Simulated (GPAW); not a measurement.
# Screening of a field by 1T-BiTeI monolayer, part 2 of 2

Wanted: the out-of-plane polarisability of 1T-BiTeI monolayer.

GPAW 26.7.0; GPAW, PAW setups; layer in a repeated cell with vacuum, relaxation of atoms and in-plane cell (the session's first sound run).

So far, dipole along the normal (e·Å): step 2 (relaxation) 0.0479; step 3 (plane waves, PBE) 0.0343; step 4 (In a field) -0.0782; step 5 (field on) -0.0219.

**7. In a field**

Level of this step: GPAW, PAW setups; slab in vacuum (GPAW).

Contents of run.py:

```python
import json
import numpy as np
from ase import Atoms
from gpaw import GPAW, PW
from gpaw.external import ConstantElectricField

slab = Atoms(
    ['I', 'Bi', 'Te'],
    positions=[
        [2.20931, 1.27554, 9.00000],
        [0.00000, 0.00000, 11.06936],
        [-0.00000, 2.55109, 12.77241]],
    cell=[[4.41861, -0.0, 0.0], [-2.2093, 3.82663, 0.0], [0.0, 0.0, 21.7724]],
    pbc=[True, True, False])

slab.calc = GPAW(mode=PW(400), xc='PBE', kpts={'size': (9, 9, 1), 'gamma': True},
                 occupations={'name': 'fermi-dirac', 'width': 0.05}, nbands='160%',
                 convergence={'density': 1e-05}, maxiter=200,
                 poissonsolver={'dipolelayer': 'xy'},
                 external=ConstantElectricField(0.05, [0, 0, 1]),
                 symmetry={'tolerance': 1e-3}, txt='slab.txt')
result = {}
energy = slab.get_potential_energy()
fermi = slab.calc.get_fermi_level()
v = slab.calc.get_electrostatic_potential().mean((0, 1)) - fermi
n = slab.calc.get_pseudo_density().mean((0, 1))
L = slab.cell[2, 2]
z = np.arange(len(v)) * L / len(v)
low, high = slab.positions[:, 2].min(), slab.positions[:, 2].max()
below, above = np.interp([low - 6.8, high + 6.8], z, v)
slopes = [np.interp(x, z, np.gradient(v, z)) for x in (low - 6.8, high + 6.8)]
eps = np.array([[slab.calc.get_eigenvalues(k, s) for k in range(len(slab.calc.get_ibz_k_points()))]
                for s in range(slab.calc.get_number_of_spins())]) - fermi
top, bottom = eps[eps < 0].max(), eps[eps > 0].min()
dipole = slab.get_dipole_moment()[2]
print(f'energy {energy:.4f} eV, Fermi level {fermi:.4f} eV, dipole {dipole:.5f} e A')
print(f'potential 6.8 A off the faces, from the Fermi level: lower {below:.4f} eV, upper {above:.4f} eV')
print(f'slope of the potential there: lower {slopes[0]:.5f}, upper {slopes[1]:.5f} eV/A')
print(f'nearest levels on the mesh: {top:.4f} and {bottom:.4f} eV')
print('magnetic moment', round(slab.get_magnetic_moment(), 3))
result.update(energy=energy, fermi=fermi, dipole=dipole, below=below, above=above, slopes=slopes, edges=[top, bottom],
              z=z.tolist(), v=v.tolist(), n=n.tolist(), positions=slab.positions.tolist(),
              forces=slab.get_forces(apply_constraint=False).tolist(), moments=slab.get_magnetic_moments().tolist())
json.dump(result, open('result.json', 'w'))
```

On the command line:

```console
$ OMP_NUM_THREADS=1 OPENBLAS_NUM_THREADS=1 python run.py
```

Log:

```text
energy -10.4259 eV, Fermi level -2.0455 eV, dipole 0.06259 e A
potential 6.8 A off the faces, from the Fermi level: lower 5.3611 eV, upper 4.6910 eV
slope of the potential there: lower 0.00007, upper 0.00007 eV/A
nearest levels on the mesh: -0.8100 and 0.6996 eV
magnetic moment 0.0
```

It took 2.1 min on 1 thread of Arm Neoverse V1, shared host; peak memory 0.39 GiB.

Table of electrostatic potential energy of an electron (without an applied field's), less the Fermi level, planar mean by z:

| z (Å) | electrostatic potential energy of an electron (without an applied field's), less the Fermi level, planar mean (eV) |
| --- | --- |
| 0.0 | 5.03 |
| 0.5 | 5.36 |
| 1.0 | 5.36 |
| 1.5 | 5.36 |
| 2.0 | 5.36 |
| 2.5 | 5.36 |
| 3.0 | 5.36 |
| 3.5 | 5.36 |
| 4.0 | 5.36 |
| 4.5 | 5.36 |
| 5.0 | 5.36 |
| 5.5 | 5.36 |
| 6.0 | 5.35 |
| 6.5 | 5.33 |
| 7.0 | 5.23 |
| 7.5 | 4.80 |
| 8.0 | 2.94 |
| 8.5 | -3.71 |
| 9.0 | -11.8 |
| 9.5 | -4.75 |
| 10.0 | -0.341 |
| 10.5 | -4.65 |
| 11.0 | -12.5 |
| 11.5 | -7.88 |
| 12.0 | -3.86 |
| 12.5 | -9.79 |
| 13.0 | -9.73 |
| 13.5 | -0.594 |
| 14.0 | 3.30 |
| 14.5 | 4.35 |
| 15.0 | 4.61 |
| 15.5 | 4.67 |
| 16.0 | 4.69 |
| 16.5 | 4.69 |
| 17.0 | 4.69 |
| 17.5 | 4.69 |
| 18.0 | 4.69 |
| 18.5 | 4.69 |
| 19.0 | 4.69 |
| 19.5 | 4.69 |
| 20.0 | 4.69 |
| 20.5 | 4.69 |
| 21.0 | 4.69 |
| 21.5 | 4.78 |

**8. Field on**

run.py, as its differences from that of step 7:

```diff
@@ -19,3 +19,3 @@
                  poissonsolver={'dipolelayer': 'xy'},
-                 external=ConstantElectricField(0.05, [0, 0, 1]),
+                 external=ConstantElectricField(0.1, [0, 0, 1]),
                  symmetry={'tolerance': 1e-3}, txt='slab.txt')
```

Log:

```text
energy -10.4297 eV, Fermi level -2.0425 eV, dipole 0.09072 e A
potential 6.8 A off the faces, from the Fermi level: lower 5.5079 eV, upper 4.5366 eV
slope of the potential there: lower 0.00010, upper 0.00010 eV/A
nearest levels on the mesh: -0.8090 and 0.6980 eV
magnetic moment 0.0
```

It took 2.2 min on 1 thread; peak memory 0.39 GiB.

Electrostatic potential energy of an electron (without an applied field's), less the Fermi level, planar mean against z:

z (Å), electrostatic potential energy of an electron (without an applied field's), less the Fermi level, planar mean (eV) and a bar from the least value:
```
      0.0        5.0 #############################
      0.5        5.5 ##############################
      1.0        5.5 ##############################
      1.5        5.5 ##############################
      2.0        5.5 ##############################
      2.5        5.5 ##############################
      3.0        5.5 ##############################
      3.5        5.5 ##############################
      4.0        5.5 ##############################
      4.5        5.5 ##############################
      5.0        5.5 ##############################
      5.5        5.5 ##############################
      6.0        5.5 ##############################
      6.5        5.5 ##############################
      7.0        5.4 ##############################
      7.5        4.9 #############################
      8.0        3.1 ##########################
      8.5       -3.6 ###############
      9.0      -11.7 #
      9.5       -4.7 #############
     10.0       -0.3 ####################
     10.5       -4.6 #############
     11.0      -12.6 
     11.5       -7.9 ########
     12.0       -3.9 ##############
     12.5       -9.9 ####
     13.0       -9.8 #####
     13.5       -0.7 ####################
     14.0        3.2 ##########################
     14.5        4.2 ############################
     15.0        4.5 ############################
     15.5        4.5 ############################
     16.0        4.5 ############################
     16.5        4.5 ############################
     17.0        4.5 ############################
     17.5        4.5 ############################
     18.0        4.5 ############################
     18.5        4.5 ############################
     19.0        4.5 ############################
     19.5        4.5 ############################
     20.0        4.5 ############################
     20.5        4.5 ############################
     21.0        4.5 ############################
     21.5        4.7 #############################
```

The dipole is now 0.0907 e Å, against 0.034 in the run without a field.

**9. Field on**

run.py, as its differences from that of step 8:

```diff
@@ -19,3 +19,3 @@
                  poissonsolver={'dipolelayer': 'xy'},
-                 external=ConstantElectricField(0.1, [0, 0, 1]),
+                 external=ConstantElectricField(0.2, [0, 0, 1]),
                  symmetry={'tolerance': 1e-3}, txt='slab.txt')
```

Log:

```text
energy -10.4416 eV, Fermi level -2.0375 eV, dipole 0.14695 e A
potential 6.8 A off the faces, from the Fermi level: lower 5.8027 eV, upper 4.2294 eV
slope of the potential there: lower 0.00016, upper 0.00016 eV/A
nearest levels on the mesh: -0.8065 and 0.6949 eV
magnetic moment 0.0
```

Wall time 2.2 min (1 thread); peak memory 0.39 GiB.

The dipole is now 0.147 e Å, against 0.034 in the run without a field.

**10. In a field**

run.py, as its differences from that of step 9:

```diff
@@ -19,3 +19,3 @@
                  poissonsolver={'dipolelayer': 'xy'},
-                 external=ConstantElectricField(0.2, [0, 0, 1]),
+                 external=ConstantElectricField(0.3, [0, 0, 1]),
                  symmetry={'tolerance': 1e-3}, txt='slab.txt')
```

Log:

```text
energy -10.4591 eV, Fermi level -2.0333 eV, dipole 0.20317 e A
potential 6.8 A off the faces, from the Fermi level: lower 6.0988 eV, upper 3.9236 eV
slope of the potential there: lower 0.00022, upper 0.00022 eV/A
nearest levels on the mesh: -0.8041 and 0.6915 eV
magnetic moment 0.0
```

Wall time 2.2 min (1 thread); peak memory 0.39 GiB.

The dipole is now 0.203 e Å, against 0.034 in the run without a field.

**11. The series**

The members are put on one axis.

This step: induced dipole against applied field (GPAW 26.7.0).

The dipole along the normal by field:

```csv
field (V/Å),dipole along the normal (e·Å)
-0.200,-0.0782
-0.100,-0.0219
-0.050,0.00630
0.000,0.0343
0.050,0.0626
0.100,0.0907
0.200,0.147
0.300,0.203
```

**12. A changed run**

One more run, with changed settings.

This step: GPAW, PAW setups; slab in vacuum (GPAW 26.7.0).

run.py, as its differences from that of step 10:

```diff
@@ -4,3 +4,2 @@
 from gpaw import GPAW, PW
-from gpaw.external import ConstantElectricField
 
@@ -16,6 +15,5 @@
 slab.calc = GPAW(mode=PW(400), xc='PBE', kpts={'size': (9, 9, 1), 'gamma': True},
-                 occupations={'name': 'fermi-dirac', 'width': 0.05}, nbands='160%',
-                 convergence={'density': 1e-05}, maxiter=200,
+                 occupations={'name': 'fermi-dirac', 'width': 2.0}, nbands='160%',
+                 convergence={'density': 1e-05}, maxiter=75,
                  poissonsolver={'dipolelayer': 'xy'},
-                 external=ConstantElectricField(0.3, [0, 0, 1]),
                  symmetry={'tolerance': 1e-3}, txt='slab.txt')
```

Log:

```text
energy -9.7951 eV, Fermi level -3.0953 eV, dipole 0.00199 e A
potential 6.8 A off the faces, from the Fermi level: lower 7.1096 eV, upper 7.0891 eV
slope of the potential there: lower -0.07831, upper 0.07480 eV/A
nearest levels on the mesh: -1.2851 and 0.4536 eV
magnetic moment 0.0
```

Wall time 2 min (1 thread); peak memory 0.25 GiB.

The run finished. A setting was moved off its sound value on purpose, so it serves as a test and not as the result.

The fault put into the input: a smearing of electronvolts (width = 2.0).

**13. Results**

```json
{"work function, upper and lower face (Fermi level placed in the gap by the smearing)": "4.846 and 5.214 eV", "ionisation energy from the upper face (highest filled level on the mesh)": "5.66 eV", "electron affinity from the upper face (lowest empty Kohn-Sham level on the mesh)": "4.14 eV", "dipole along the normal": "0.0343 e Å", "induced dipole per field": "0.563 e Å per V/Å", "out-of-plane polarisability per area, α/(ε0 A)": "6.02 Å"}
```

The field induces 0.563 e Å per V/Å, a polarisable thickness α/(ε0 A) of 6.02 Å beside 3.77 Å between the outermost nuclei. A perfect conductor would give the distance between its two image planes; a dielectric of thickness t gives t(1 - 1/ε). The two faces differ by 0.37 eV, the step that the slab's dipole makes (e p/(ε0 A) gives 0.37 eV), so the dipole layer is needed. The levels nearest the Fermi level on the mesh lie 1.51 eV apart, so the slab is gapped there: the smearing puts the Fermi level inside the gap, and from either face the ionisation energy is the work function plus 0.81 eV. Both are Kohn-Sham levels on the mesh, and semilocal gaps are too small, so the affinity tends to come out too large and the ionisation energy too small. The induced dipole is linear in the field over this range. With elements this heavy, spin-orbit coupling can move band edges by tenths of an eV. The relaxation of atoms and cell ran in a fully periodic cell without the dipole layer, so the atoms of this polar layer felt a small spurious field. The layer's cell and atoms come from the relaxation; spin-orbit coupling and temperature are left out.

[Logs are printed without paths, hosts, clocks, repeated set-up lines and the standing remarks that a program may print on its own settings, such as how far it seeks lower states.]

[Hosts, paths, dates, database ids (printed as entryN), source tags and the programs' standing remarks are cut or masked in the printed files.]
